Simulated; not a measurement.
# H on Al(110), shortbridge start, 2x2 cell: work function, bands and core levels

Wanted: core-level shifts and unfolded surface bands for H on Al(110), shortbridge start, 2x2 cell.

Calculated with an electronic-structure code; DFT, PBE, plane-wave PAW, default files, scalar-relativistic.

## Step 1: The structure

The cell holds 5 atoms: 5 Al. Its edges and angles: a = 4.040 Å, b = 2.857 Å, c = 20.713 Å, α = 90.0°, β = 90.0°, γ = 90.0°. It derives from Al. Vacuum lies along c.

Coordinates:

```cif
data_structure
_symmetry_space_group_name_H-M 'P 1'
_symmetry_Int_Tables_number 1
_cell_length_a 4.0400
_cell_length_b 2.8567
_cell_length_c 20.7134
_cell_angle_alpha 90.000
_cell_angle_beta 90.000
_cell_angle_gamma 90.000
_cell_volume 239.06
loop_
_atom_site_label
_atom_site_type_symbol
_atom_site_fract_x
_atom_site_fract_y
_atom_site_fract_z
_atom_site_occupancy
Al1 Al 0.00000 0.00000 0.63792 1
Al2 Al 0.50000 0.50000 0.56896 1
Al3 Al 0.00000 0.00000 0.50000 1
Al4 Al 0.50000 0.50000 0.43104 1
Al5 Al 0.00000 0.00000 0.36208 1
```

## Step 2: The clean face

The clean face is the reference for what the added atoms change.

Contents of input.yaml:

```yaml
crystal:
  lattice:
    - [4.04, 0.0, 0.0]
    - [0.0, 2.856711396, 0.0]
    - [0.0, 0.0, 20.713422792]
  atoms:
    - { symbol: Al, position: [0.0, 0.0, 0.637915951] }
    - { symbol: Al, position: [0.5, 0.5, 0.568957975] }
    - { symbol: Al, position: [0.0, 0.0, 0.5] }
    - { symbol: Al, position: [0.5, 0.5, 0.431042025] }
    - { symbol: Al, position: [0.0, 0.0, 0.362084049] }
kpoints:
  mp_grid: { grid: [10, 14, 1] }
scf:
  occupations: { method: fermi_dirac, width: 0.05 }
  n_extra_bands: 12
hamiltonian:
  xc: pbe
  pseudopotentials: { kind: paw }
output:
  forces: true
  write_potential: true
  volumetric_format: []
  dos:
    projected: true
    de: 0.05
    e_range: [-30, 12]
    method: { smearing: { sigma: 0.1, scheme: gaussian } }
efield:
  axis: 3
  dipole_correction: true
relax:
  f_tol: 0.03
  max_steps: 50
  constraints: [{ sites: [2, 3, 4] }]
```

Started as:

```console
> dft run input.yaml --threads 4 --pin off --max-ram 12288MiB --backend cpu --events-out ev --progress --plain --runs-dir out
```

Numbers of over 12 decimals in the logs are rounded to 6 here.

The log of the run:

```text
scf.n_extra_bands = 12 over 8 filled bands (N_el = 15.0): the run solves 20 bands
Engine: dft, x86_64-unknown-linux-gnu
Pseudopotentials: kind: paw
Pseudopotential: Al, paw, valence charge 3, recommended cutoff 420 eV (normal), Al.paw
Functional definition: PBE
  parameter kappa = 0.804
  parameter beta = 0.066725
  exchange = pbe_x(kappa = kappa, mu = beta*pi^2/3)
  correlation = pbe_c(beta = beta)
Crystal: 5 atoms, lattice volume = 239.056 Å³
Basis set: ecut = 420 eV, 4701 PW (Γ), exchange–correlation on 60×40×288 points (8 copies of the dense FFT grid, shifted against one another)
Bands: 20, of which v1, the nominal top of the filled ones, is band 8 counted from 1 (7 counted from 0)
Symmetry: 4 space group operations
k-points: 48 of 140
Non-local potential: Al, projectors of the file, l = 0: 2, l = 1: 2, l = 2: 1
PAW form: soft (Blöchl's): semilocal exchange-correlation on the pseudo side does not see the compensation charge
PAW one-centre angular grid: Al, 110 points (default); XC on 64 Gauss nodes
Initial density: superposition of atomic densities (neutral atoms: chi_scale 0, normalization atom), corrected by the library's trained network
Initial wavefunctions: pseudopotential atomic-orbital guess
Functional: x = pbe(κ = 0.804, μ = 0.219515), c = pbe(β = 0.066725)
SCF iter   1: F=—  HF=-2686.119539 eV  |F-HF|=—  |Δ(HF+E_count)|=         —  Δρ=1.16e-3  dr2=7.16e-3  ethr=1.77e-3  p=0.000 e·Å  D=2.99e-14 V/Å  ΔV_dip=-0.00 eV  dr2_dipole=3.52e-9  V_vac-E_F(+/−)=3.93/3.93 eV  ⟨swp⟩=8.6  Hψ=6964  notcnv=0  defer=47
efield: sawtooth ramp at fractional position 0.9500 (placed from the atoms, in the widest stretch of the axis that holds none; the zero of the levels goes with the place), width 0.1000; the density the first Hamiltonian is built on has a dipole p = 0.000 e·Å; the dipole correction subtracts the counter field D = 2.99e-14 V/Å, which shifts the + side's vacuum level by -0.00 eV against the − side's; the planar-averaged density in the ramp window peaks in size at 6.9e-5 e/Å³
preconditioner: auto → LDOS  [metal: Δε(μ)=0.082 eV  Ē_g=8.169 eV  σ=0.050 eV  W_gap=0.37  n_scr=20 (ndim 8)  ℏωp=9.3 eV  f_vac=0.499  D(μ)=1.21/eV (n_scr^D=6)  β→1.0]
SCF iter   2: F=—  HF=-2686.120031 eV  |F-HF|=—  |Δ(HF+E_count)|=   4.92e-4  Δρ=3.15e-4  dr2=1.13e-3  ethr=4.77e-5  p=0.000 e·Å  D=2.53e-6 V/Å  ΔV_dip=-0.00 eV  dr2_dipole=2.11e-8  V_vac-E_F(+/−)=3.91/3.91 eV  ⟨swp⟩=3.1  Hψ=2027  notcnv=0  defer=195
SCF iter   3: F=—  HF=-2686.120002 eV  |F-HF|=—  |Δ(HF+E_count)|=   2.91e-5  Δρ=1.07e-4  dr2=3.22e-4  ethr=7.50e-6  p=0.000 e·Å  D=3.58e-6 V/Å  ΔV_dip=-0.00 eV  dr2_dipole=6.91e-9  V_vac-E_F(+/−)=3.94/3.94 eV  ⟨swp⟩=1.9  Hψ=959  notcnv=0  defer=195
iter 4 did not close the SCF: its close was put off for the readings that it lacked (scf_convergence_deferred on its scf_iter line)
SCF iter   4: F=-2686.119968 eV  HF=-2686.119979 eV  |F-HF|=1.07e-5  |Δ(HF+E_count)|=   2.34e-5  Δρ=4.16e-5  dr2=1.68e-5  ethr=2.15e-6  p=0.000 e·Å  D=1.83e-7 V/Å  ΔV_dip=-0.00 eV  dr2_dipole=4.36e-10  V_vac-E_F(+/−)=3.93/3.93 eV  ⟨swp⟩=1.5  Hψ=871  notcnv=0  defer=195
iter 5 did not close the SCF: its close was put off for the readings that it lacked (scf_convergence_deferred on its scf_iter line)
SCF iter   5: F=-2686.119977 eV  HF=-2686.119977 eV  |F-HF|=2.89e-7  |Δ(HF+E_count)|=   1.55e-6  Δρ=1.11e-5  dr2=8.88e-7  ethr=1.12e-7  p=-0.000 e·Å  D=-7.28e-8 V/Å  ΔV_dip=0.00 eV  dr2_dipole=8.91e-13  V_vac-E_F(+/−)=3.93/3.93 eV  ⟨swp⟩=2.0  Hψ=983  notcnv=0  defer=195
SCF iter   6: F=-2686.119977 eV  HF=-2686.119977 eV  |F-HF|=8.59e-9  |Δ(HF+E_count)|=   1.55e-7  Δρ=1.70e-6  dr2=2.52e-8  ethr=5.92e-9  p=0.000 e·Å  D=1.47e-8 V/Å  ΔV_dip=-0.00 eV  dr2_dipole=2.36e-11  V_vac-E_F(+/−)=3.93/3.93 eV  ⟨swp⟩=13.7  Hψ=6765  notcnv=0
SCF 1 converged in 6 iterations: F = -2686.119977 eV  dr2 = 2.52e-8
  greatest PAW one-centre occupation: 0.486 electrons in one spin orbital (limit 2), on the Al atom at site 0 (counted from 0), in its partial waves of l = 0
relax step   1: F+E_penalty+E_count = -2686.11997722 eV  Δ(F+E_penalty+E_count) = +0.000e0 eV  max|allowed force component| = 2.312e-1 eV/Å  Δτ_max = 0.0000 Å  (6 SCF iters, dr2 threshold 2.25e-5 eV, accepted)
Initial density: handed on by an earlier stage of this run
Initial wavefunctions: those handed on with the density
iter 1 solved again at ethr=8.52e-5 eV; its pass at ethr=3.10e-3 eV (dr2=1.28e-2 eV) is discarded
SCF iter   1: F=—  HF=-2686.130650 eV  |F-HF|=—  |Δ(HF+E_count)|=         —  Δρ=1.25e-3  dr2=1.80e-2  ethr=8.52e-5  p=0.000 e·Å  D=6.49e-9 V/Å  ΔV_dip=-0.00 eV  dr2_dipole=3.64e-4  V_vac-E_F(+/−)=3.95/3.95 eV  ⟨swp⟩=2.2  Hψ=4997  notcnv=0  defer=211
efield: sawtooth ramp at fractional position 0.9500 (handed on by an earlier solve), width 0.1000; the density the first Hamiltonian is built on has a dipole p = 0.000 e·Å; the dipole correction subtracts the counter field D = 6.49e-9 V/Å, which shifts the + side's vacuum level by -0.00 eV against the − side's; the planar-averaged density in the ramp window peaks in size at 1.9e-6 e/Å³
eigensolver tolerance schedule calibrated: the retry pair's looser diagonalisation under-reported the residual by θ = 0.29 (0.19/decade); ethr = c·dr2/N_el runs at the constant in force after the calibration composes with the one it found (an armed cap, an earlier calibration), c = 2.9e-2
preconditioner: auto → LDOS  [metal: Δε(μ)=0.035 eV  Ē_g=8.217 eV  σ=0.050 eV  W_gap=0.17  n_scr=20 (ndim 8)  ℏωp=9.3 eV  f_vac=0.505  D(μ)=1.21/eV (n_scr^D=6)  β→1.0]
SCF iter   2: F=—  HF=-2686.129950 eV  |F-HF|=—  |Δ(HF+E_count)|=   7.00e-4  Δρ=9.30e-4  dr2=1.38e-2  ethr=3.48e-5  p=0.004 e·Å  D=3.35e-3 V/Å  ΔV_dip=-0.07 eV  dr2_dipole=3.40e-5  V_vac-E_F(+/−)=3.86/3.93 eV  ⟨swp⟩=2.1  Hψ=1500  notcnv=0  defer=211
SCF iter   3: F=—  HF=-2686.127579 eV  |F-HF|=—  |Δ(HF+E_count)|=   2.37e-3  Δρ=1.44e-4  dr2=3.76e-4  ethr=2.67e-5  p=-0.002 e·Å  D=-1.15e-3 V/Å  ΔV_dip=0.02 eV  dr2_dipole=1.05e-4  V_vac-E_F(+/−)=3.96/3.94 eV  ⟨swp⟩=2.4  Hψ=1300  notcnv=0  defer=211
SCF iter   4: F=—  HF=-2686.127764 eV  |F-HF|=—  |Δ(HF+E_count)|=   1.85e-4  Δρ=4.88e-5  dr2=3.88e-5  ethr=7.25e-7  p=-0.001 e·Å  D=-4.56e-4 V/Å  ΔV_dip=0.01 eV  dr2_dipole=1.78e-5  V_vac-E_F(+/−)=3.95/3.94 eV  ⟨swp⟩=2.4  Hψ=1279  notcnv=0  defer=211
SCF iter   5: F=-2686.127766 eV  HF=-2686.127766 eV  |F-HF|=2.83e-7  |Δ(HF+E_count)|=   1.84e-6  Δρ=9.88e-6  dr2=4.35e-7  ethr=6.45e-9  p=-0.001 e·Å  D=-7.66e-4 V/Å  ΔV_dip=0.02 eV  dr2_dipole=2.10e-10  V_vac-E_F(+/−)=3.96/3.94 eV  ⟨swp⟩=14.7  Hψ=7005  notcnv=0
SCF 2 converged in 5 iterations: F = -2686.127766 eV  dr2 = 4.35e-7
  greatest PAW one-centre occupation: 0.486 electrons in one spin orbital (limit 2), on the Al atom at site 4 (counted from 0), in its partial waves of l = 0
relax step   2: F+E_penalty+E_count = -2686.12776637 eV  Δ(F+E_penalty+E_count) = -7.789e-3 eV  max|allowed force component| = 7.217e-2 eV/Å  Δτ_max = 0.1059 Å  (5 SCF iters, dr2 threshold 3.34e-6 eV, accepted)
SCF iter   1: F=—  HF=-2686.129498 eV  |F-HF|=—  |Δ(HF+E_count)|=         —  Δρ=3.89e-4  dr2=1.83e-3  ethr=1.05e-4  p=-0.001 e·Å  D=-7.66e-4 V/Å  ΔV_dip=0.02 eV  dr2_dipole=4.94e-5  V_vac-E_F(+/−)=3.95/3.94 eV  ⟨swp⟩=2.9  Hψ=2610  notcnv=0  defer=206
efield: sawtooth ramp at fractional position 0.9500 (handed on by an earlier solve), width 0.1000; the density the first Hamiltonian is built on has a dipole p = -0.001 e·Å; the dipole correction subtracts the counter field D = -7.66e-4 V/Å, which shifts the + side's vacuum level by +0.02 eV against the − side's; the planar-averaged density in the ramp window peaks in size at 1.8e-6 e/Å³
preconditioner: auto → LDOS  [metal: Δε(μ)=0.084 eV  Ē_g=8.183 eV  σ=0.050 eV  W_gap=0.40  n_scr=20 (ndim 8)  ℏωp=9.3 eV  f_vac=0.502  D(μ)=1.20/eV (n_scr^D=6)  β→1.0]
SCF iter   2: F=—  HF=-2686.129416 eV  |F-HF|=—  |Δ(HF+E_count)|=   8.14e-5  Δρ=2.93e-4  dr2=1.80e-3  ethr=1.22e-5  p=-0.002 e·Å  D=-1.87e-3 V/Å  ΔV_dip=0.04 eV  dr2_dipole=4.84e-5  V_vac-E_F(+/−)=3.98/3.94 eV  ⟨swp⟩=2.5  Hψ=1768  notcnv=0  defer=206
SCF iter   3: F=—  HF=-2686.129140 eV  |F-HF|=—  |Δ(HF+E_count)|=   2.76e-4  Δρ=4.24e-5  dr2=3.10e-5  ethr=1.20e-5  p=-0.001 e·Å  D=-5.50e-4 V/Å  ΔV_dip=0.01 eV  dr2_dipole=7.82e-6  V_vac-E_F(+/−)=3.95/3.94 eV  ⟨swp⟩=1.9  Hψ=909  notcnv=0  defer=206
SCF iter   4: F=—  HF=-2686.129349 eV  |F-HF|=—  |Δ(HF+E_count)|=   2.09e-4  Δρ=2.29e-5  dr2=9.90e-6  ethr=2.07e-7  p=-0.001 e·Å  D=-6.30e-4 V/Å  ΔV_dip=0.01 eV  dr2_dipole=1.38e-6  V_vac-E_F(+/−)=3.95/3.94 eV  ⟨swp⟩=2.3  Hψ=1063  notcnv=0  defer=206
SCF iter   5: F=—  HF=-2686.129348 eV  |F-HF|=—  |Δ(HF+E_count)|=   1.23e-6  Δρ=6.53e-6  dr2=4.98e-7  ethr=6.60e-8  p=-0.001 e·Å  D=-6.02e-4 V/Å  ΔV_dip=0.01 eV  dr2_dipole=1.82e-8  V_vac-E_F(+/−)=3.95/3.94 eV  ⟨swp⟩=1.5  Hψ=862  notcnv=0  defer=206
SCF iter   6: F=-2686.129348 eV  HF=-2686.129348 eV  |F-HF|=1.70e-8  |Δ(HF+E_count)|=   7.66e-8  Δρ=1.76e-6  dr2=2.95e-8  ethr=6.67e-10  p=-0.001 e·Å  D=-5.95e-4 V/Å  ΔV_dip=0.01 eV  dr2_dipole=1.41e-9  V_vac-E_F(+/−)=3.95/3.94 eV  ⟨swp⟩=14.2  Hψ=6281  notcnv=0
SCF 3 converged in 6 iterations: F = -2686.129348 eV  dr2 = 2.95e-8
relax step   3: F+E_penalty+E_count = -2686.12934829 eV  Δ(F+E_penalty+E_count) = -1.582e-3 eV  max|allowed force component| = 9.191e-3 eV/Å  Δτ_max = 0.0261 Å  (6 SCF iters, accepted)
NSCF: frozen V_eff on 48 k-points
the search or the solves at the SCF's close seem to have found levels that the self-consistency loop had missed (the run counts 1). By its estimate they hold under 1e-12 electrons; where the run keeps them, the occupations were computed again with them
WARN: The output density's exchange-correlation potential varies sharply where the density is thin. Do not read a vacuum level from v_tot or v_xc, or from such a field of the output density. On a cell that repeats whose density bears no net charge and no dipole along the vacuum's axis use v_es (v_loc + v_h of the components); under efield.dipole_correction with no amplitude use v_es + v_field, which holds any externa [...]
SCF converged after 6 iterations
Free energy (F): -2686.129348 eV
Harris-Foulkes:  -2686.129348 eV  (|F-HF|=1.70e-8)
Internal energy: -2686.118474 eV  (E = F + TS)
E sigma→0 (E₀):  -2686.123911 eV
Entropy (-TS):   -0.010874 eV (-2.175 meV/atom)
Fermi energy:    0.254138 eV
Dipole field:    D = -0.000641 V/Å  (p = -0.000847 e·Å, saw-weighted, corrected)
Work function:   Φ+ = 3.9512 eV   Φ− = 3.9379 eV
Levels:          The Fermi level and band energies are counted from a zero that moves with the ramp; work functions are not
--- Per-component energies (eV) ---
  E_band       = -58.500524
  E_kinetic    = 107.408944
  E_local      = -2547.551005  (includes V_loc(G=0)·N_el)
  E_nonlocal   = 52.624563
  E_hartree    = 1243.384495
  E_xc         = -194.795620
  E_vxc        = -139.536821  (∫ρ·V_xc dr)
  E_paw        = -2336.535294  (= ΣΔE_a)
  E_vpaw       = -18.210691  (= ΣTr[D̂ρ^β])
  E_aug_tail   = -0.000011  (compensation charges beyond the density's cutoff)
  E_efield     = 0.000000  (sawtooth field / dipole correction)
  E_vefield    = -0.000167  (∫n·V_field dr)
  E_ewald      = 989.345453
  E_smearing   = -0.010874  (= −TS)
  E_closure    = -0.000000  (closes the sum)
  Σ components = -2686.129348   (vs F -2686.129348, Δ=0.00e0)
--- Forces (eV/Å), atoms counted from 1 ---
  atom   1  Al     0.00000000     0.00000000    -0.00053790
  atom   2  Al     0.00000000     0.00000000     0.00919120
  atom   3  Al     0.00000000     0.00000000    -0.15477723
  atom   4  Al     0.00000000     0.00000000    -0.07206202
  atom   5  Al     0.00000000     0.00000000     0.21816853
  max |Σ_I F_I| component: 1.74e-5 eV/Å
--- Band table (eV; the first three rows and the last of 48) ---
  k-point 0: bands = [... 4 lower, -2.2390, -0.8325, -0.6061, -0.5440, 0.9600, 1.9611, 2.2686, 3.5593, ... 8 higher]
  k-point 1: bands = [... 4 lower, -2.1544, -0.7464, -0.5216, -0.4605, 1.0451, 2.0457, 2.3444, 3.6160, ... 8 higher]
  k-point 2: bands = [... 4 lower, -1.9010, -0.5003, -0.2680, -0.2159, 1.2936, 2.2995, 2.4112, 2.5290, ... 8 higher]
  k-point 47: bands = [... 4 lower, -2.4293, -2.4273, -2.2389, -1.1171, -0.5273, 0.5844, 0.9245, 1.0878, ... 8 higher]
--- Relaxed structure (3 steps of the walk, 3 accepted, 0 SCFs on fresh bases) ---
  F+E_penalty+E_count = -2686.12934829 eV   max|allowed force component| = 9.191e-3 eV/Å
  atoms:
    - { symbol: Al, position: [0.0, 0.0, 0.634066] }
    - { symbol: Al, position: [0.5, 0.5, 0.568595] }
    - { symbol: Al, position: [0.0, 0.0, 0.5] }
    - { symbol: Al, position: [0.5, 0.5, 0.431042] }
    - { symbol: Al, position: [0.0, 0.0, 0.362084049] }
```

The job ended after 12 s (4 threads of Intel Xeon Platinum 8488C (Sapphire Rapids), shared host; peak memory 0.64 GiB).

Relaxation path:

```
step  energy less that of the first step (eV)  largest force component (eV/Å)
   1                                   0.0000                          0.2312
   2                                  -0.0078                          0.0722
   3                                  -0.0094                          0.0092
```

The run keeps the 4 symmetry operations that it works with, so distortions that break them were not tested.

The atoms that moved most (Å):

```
atom     dx     dy      dz  length
 Al1  0.000  0.000  -0.080   0.080
 Al2  0.000  0.000  -0.008   0.008
```

Final coordinates:

```xyz
5
Lattice="4.0400 0.0000 0.0000 0.0000 2.8567 0.0000 0.0000 0.0000 20.7134" Properties=species:S:1:pos:R:3
Al    0.0000    0.0000   13.1337
Al    2.0200    1.4284   11.7776
Al    0.0000    0.0000   10.3567
Al    2.0200    1.4284    8.9284
Al    0.0000    0.0000    7.5000
```

Numbers from this step:

```
free energy                                    : -2686.1293 eV
energy at zero smearing                        : -2686.1239 eV
smearing term TS                               : 0.01087 eV
Fermi energy                                   : 0.2541 eV
symmetry operations                            : 4
zero of energy                                 : Fermi level
share of occupied states in no projected shell : 0.0158 of the occupied states in the window
DOS at the Fermi level                         : 1.192 states/eV/cell
work function, upper face                      : 3.951 eV
work function, lower face                      : 3.938 eV
```

The DOS has structure finer than the step of the table below, so its rows give means over 0.5 eV, whole bins alone (the curve runs from -12.4 to 5.72 eV). Peaks (eV: height): total -3.17: 2.92, -1.77: 2.68, 0.53: 3.32, 1.12: 3.38, 2.12: 3.90, 4.53: 4.38, 5.33: 5.05; Al 3p 0.53: 2.26, 1.12: 2.27, 2.02: 2.81, 3.02: 2.24, 3.42: 2.22, 4.03: 2.32, 4.53: 2.33; Al 3s -4.88: 0.975, -4.17: 0.858, -3.48: 0.871, -3.17: 0.919, 0.23: 0.877, 0.53: 0.883, 1.12: 0.917.

Table of DOS by E, zero at the Fermi level; means over each step; values in states/eV/cell:

```
E (eV)    total    Al 3p    Al 3s
 -11.5        0        0        0
 -11.0  0.00819  0.00157  0.00660
 -10.5    0.390    0.121    0.269
 -10.0    0.514    0.244    0.269
  -9.5    0.430    0.240    0.189
  -9.0    0.751    0.439    0.310
  -8.5    0.990    0.581    0.406
  -8.0    0.945    0.574    0.368
  -7.5     1.10    0.695    0.400
  -7.0    0.945    0.613    0.329
  -6.5     1.00    0.641    0.357
  -6.0     1.64     1.02    0.615
  -5.5     1.49    0.896    0.585
  -5.0     1.60    0.968    0.620
  -4.5     1.48    0.868    0.599
  -4.0     1.45    0.907    0.523
  -3.5     1.75     1.11    0.609
  -3.0     2.20     1.53    0.630
  -2.5     2.03     1.50    0.489
  -2.0     2.29     1.75    0.503
  -1.5     2.05     1.47    0.531
  -1.0     1.90     1.27    0.566
  -0.5     2.37     1.66    0.614
   0.0     1.83     1.15    0.590
   0.5     3.04     2.05    0.831
   1.0     2.79     1.87    0.763
   1.5     2.21     1.57    0.487
   2.0     3.09     2.19    0.600
   2.5     2.43     1.61    0.542
   3.0     2.96     1.94    0.574
   3.5     3.31     2.01    0.603
   4.0     3.69     2.05    0.570
   4.5     3.90     1.97    0.560
   5.0     4.41     1.94    0.454
```

This run's widths, added to any smearing of the DOS itself: Gaussian 0.1 eV, Lorentzian 0.1 eV plus 0.03 an eV of depth. The intensity by binding energy, zero at the Fermi level; values in % of the maximum within 13 eV:

```
binding energy (eV)  21.2 eV  60 eV  600 eV  1486.7 eV  5950 eV
               -1.0     1.68   1.66    1.68       1.66     1.65
               -0.5     3.13   3.10    3.12       3.10     3.07
                0.0     26.8   26.5    27.3       27.6     27.8
                0.5     97.6   99.0    92.0       87.3     82.8
                1.0     87.7   86.9    87.3       86.8     86.3
                1.5     86.4   86.2    82.5       79.2     75.9
                2.0     95.0   97.7    87.8       81.8     76.2
                2.5     83.5   83.8    78.3       73.9     69.7
                3.0     87.6   86.2    86.2       84.8     83.4
                3.5     81.5   77.4    84.3       86.3     88.1
                4.0     63.6   59.9    66.6       68.8     70.7
                4.5     67.4   62.5    72.9       77.1     80.8
                5.0     70.0   64.4    75.3       79.3     82.8
                5.5     68.3   63.4    73.3       77.1     80.5
                6.0     70.3   64.4    74.7       77.9     80.6
                6.5     45.6   41.9    47.9       49.6     50.9
                7.0     44.9   40.7    47.0       48.4     49.6
                7.5     47.0   42.5    49.7       51.7     53.3
                8.0     43.1   38.7    46.4       48.8     50.9
                8.5     42.9   38.0    46.8       49.8     52.4
                9.0     32.3   28.3    35.4       37.8     40.0
                9.5     23.1   20.0    25.8       27.9     29.8
               10.0     22.2   18.9    26.0       29.1     31.8
               10.5     17.7   14.7    22.1       25.7     28.9
               11.0     4.74   3.99    5.79       6.63     7.39
               11.5        -   1.75    2.37       2.64     2.89
               12.0        -   1.11    1.45       1.59     1.72
```

(Continued in part 2 of 6.)

[Logs are printed without paths, hosts, clocks, repeated set-up lines and the standing remarks that a program may print on its own settings, such as how far it seeks lower states.]

[Hosts, paths, dates, database ids (printed as entryN), source tags and the programs' standing remarks are cut or masked in the printed files.]

[Maps of the electrostatic potential energy from the program leave out the sawtooth potential of an applied field or a dipole correction, so their vacuum need not be flat; work functions include it.]
